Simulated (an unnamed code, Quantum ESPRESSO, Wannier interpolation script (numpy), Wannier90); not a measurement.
# 1T WS2 monolayer: spin Hall conductivity from Wannier functions, part 3 of 3

How well does 1T WS2 monolayer turn a charge current into a spin current?

Quantum ESPRESSO and Wannier90; PBE, plane waves, spinors with spin–orbit coupling; Wannier interpolation.

So far. Step 10 (Berry-phase sums): The model follows the run's bands within 1.5 eV of the Fermi energy to 45 meV r.m.s. and 124 meV at worst, inside the 50 and 400 meV that were set as limits. Step 10 (Berry-phase sums): On the meshes from coarse to fine the spin Hall component z:xy at 100 K reads -0.438, -0.445 and -0.444 (hbar/e) e²/h. The last step changes it by under 1 %, so at the Fermi energy the sum has settled for this model.

### 11. Spin Hall conductivity by postw90

Level of this step: PBE plane-wave DFT on spinors with spin-orbit coupling, PseudoDojo norm-conserving fully relativistic potentials; Wannier interpolation, rigid bands, intrinsic parts (Wannier90).

postw90 gives one component by its own formula, as a check of size and sign.

w.win

```
(the same file with)
berry = true
berry_task = shc
shc_method = qiao
berry_kmesh = 55 55 1
shc_alpha = 1
shc_beta = 2
shc_gamma = 3
kubo_adpt_smr = false
kubo_smr_fixed_en_width = 0.02
fermi_energy_min = 0.3632
fermi_energy_max = 2.3632
fermi_energy_step = 0.1
```

On the command line:

```
$ OMP_NUM_THREADS=1 mpirun -n 4 postw90.x w > shc.out
```

Log:

```text
[excerpt: banners, tables of k-points and intermediate centres left out]
                                    SYSTEM
                                    ------
                              Lattice Vectors (Ang)
                    a_1     3.212305   0.000000   0.000000
                    a_2    -1.606153   2.781938  -0.000000
                    a_3     0.000000  -0.000000  16.080000
                   Unit Cell Volume:     143.69787  (Ang^3)
                        Reciprocal-Space Vectors (Ang^-1)
                    b_1     1.955974   1.129282   0.000000
                    b_2    -0.000000   2.258564   0.000000
                    b_3    -0.000000   0.000000   0.390745
 *----------------------------------------------------------------------------*
 |   Site       Fractional Coordinate          Cartesian Coordinate (Ang)     |
 +----------------------------------------------------------------------------+
 | w    1   0.00000   0.00000   0.50000   |    0.00000   0.00000   8.04000    |
 | s    1   0.33333   0.66667   0.59798   |   -0.00000   1.85463   9.61548    |
 | s    2   0.66667   0.33333   0.40202   |    1.60615   0.92731   6.46452    |
 *----------------------------------------------------------------------------*
 *-------------------------------- POSTW90 -----------------------------------*
 |  Number of Wannier Functions               :                28             |
 |  Number of electrons per state             :                 1             |
 |  Scissor shift applied to conduction bands :             0.000             |
 |  Number of valence bands                   :       not defined             |
 |  Fermi energy     :      21 steps from    0.363 to    2.363 eV             |
 |  Output verbosity (1=low, 5=high)          :                 1             |
[... cut ...]
 | Completeness relation is fully satisfied [Eq. (B1), PRB 56, 12847 (1997)]  |
 +----------------------------------------------------------------------------+
 |                  b_k Vectors (Ang^-1) and Weights (Ang^2)                  |
 |                  ----------------------------------------                  |
 |            No.         b_k(x)      b_k(y)      b_k(z)        w_b           |
 |            ---        --------------------------------     --------        |
 +----------------------------------------------------------------------------+
 |                           b_k Directions (Ang^-1)                          |
 |                           -----------------------                          |
 |            No.           x           y           z                         |
 |            ---        --------------------------------                     |
 +----------------------------------------------------------------------------+
 Reading restart information from file w.chk :
 written on   at 21:14:57 ... done
 Reading overlaps from w.mmn in get_AA_R
 Computed and read Wannier centres different. This can happen for guiding_centres=T
 Reading spin matrices from w.spn in get_SS_R : Created
 Reading spin matrices from w.spn in get_SHC_R : Created
 Reading overlaps from w.mmn in get_SHC_R
 Properties calculated in module  b e r r y
   * Spin Hall Conductivity
     Qiao's SHC (Phys.Rev.B 98.214402)
     Fermi energy scan
 Calculation started
 Interpolation grid: 55 55 1
 Using fixed smearing
       fixed smearing width    0.020 eV
 Output data files related to Spin Hall conductivity:
   * w-shc-fermiscan.dat
 All done: postw90 exiting
```

T = 0 K, mesh [55, 55, 1]. Spin Hall conductivity, z:xy against shift of the Fermi energy, zero at the Fermi energy typed for the model:

```csv
shift of the Fermi energy (eV),"spin Hall conductivity, z:xy ((hbar/e) e²/h)"
-1.000,-0.605
-0.900,-0.537
-0.800,-0.353
-0.700,0.053
-0.600,-0.22
-0.500,-0.429
-0.400,-0.393
-0.300,-0.455
-0.200,-0.454
-0.100,-0.472
0.000,-0.473
0.100,-0.46
0.200,-0.596
0.300,-1.07
0.400,-1.13
0.500,-1.04
0.600,-0.742
0.700,-0.428
0.800,-0.02
0.900,0.171
1.000,0.328
```

The scan is centred on the Fermi energy typed for the model. At zero temperature and on this coarse mesh it is a rough check: at zero shift it gives -0.473 against -0.444 from the script's dense sum, whose Fermi energy is moved by +19 meV.

### 12. By hand

The log gives -107.0 (ħ/e) × S/cm for a cell 16.08 Å high. A sheet's conductance is that value times the height: -107.0 S/cm × 16.08×10⁻⁸ cm = -1.721×10⁻⁵ S. One quantum is e²/h = 3.874×10⁻⁵ S, so the sheet carries -0.444 (ħ/e) × e²/h, whatever the vacuum.

### 13. Summary of results

| Property | Result |
| --- | --- |
| spin Hall conductivity z:xy (spin:current,field) at 100 K | -0.444 (hbar/e) e²/h |
| Wannier functions | 28, miss along the path 45 meV r.m.s. near the Fermi energy |

In words: The spin Hall conductivity z:xy is -0.444 (hbar/e) e²/h. Within ±1.0 eV this spin Hall component is largest in size, about -1.2, with the Fermi energy shifted by 0.30 eV, and it changes sign in that range; away from zero shift the mesh wasn't checked. Only the intrinsic part is computed; wherever there are carriers, scattering adds side-jump and skew parts of either sign.

[Logs and program files are shortened in this print: banners, set-up blocks, solver, clock and traceback lines can be left out without a mark of their own.]

[Logs are printed without paths, hosts, clocks, repeated set-up lines and the standing remarks that a program may print on its own settings, such as how far it seeks lower states.]

[Hosts, paths, dates, database ids (printed as entryN), source tags and the programs' standing remarks are cut or masked in the printed files.]

[Where a cell is said to come from a database of computed structures, the database is the Materials Project.]

[Lattice constants of own cells that a recipe calls measured were typed without a cited source.]

[This study's Quantum ESPRESSO runs used version 7.5.]
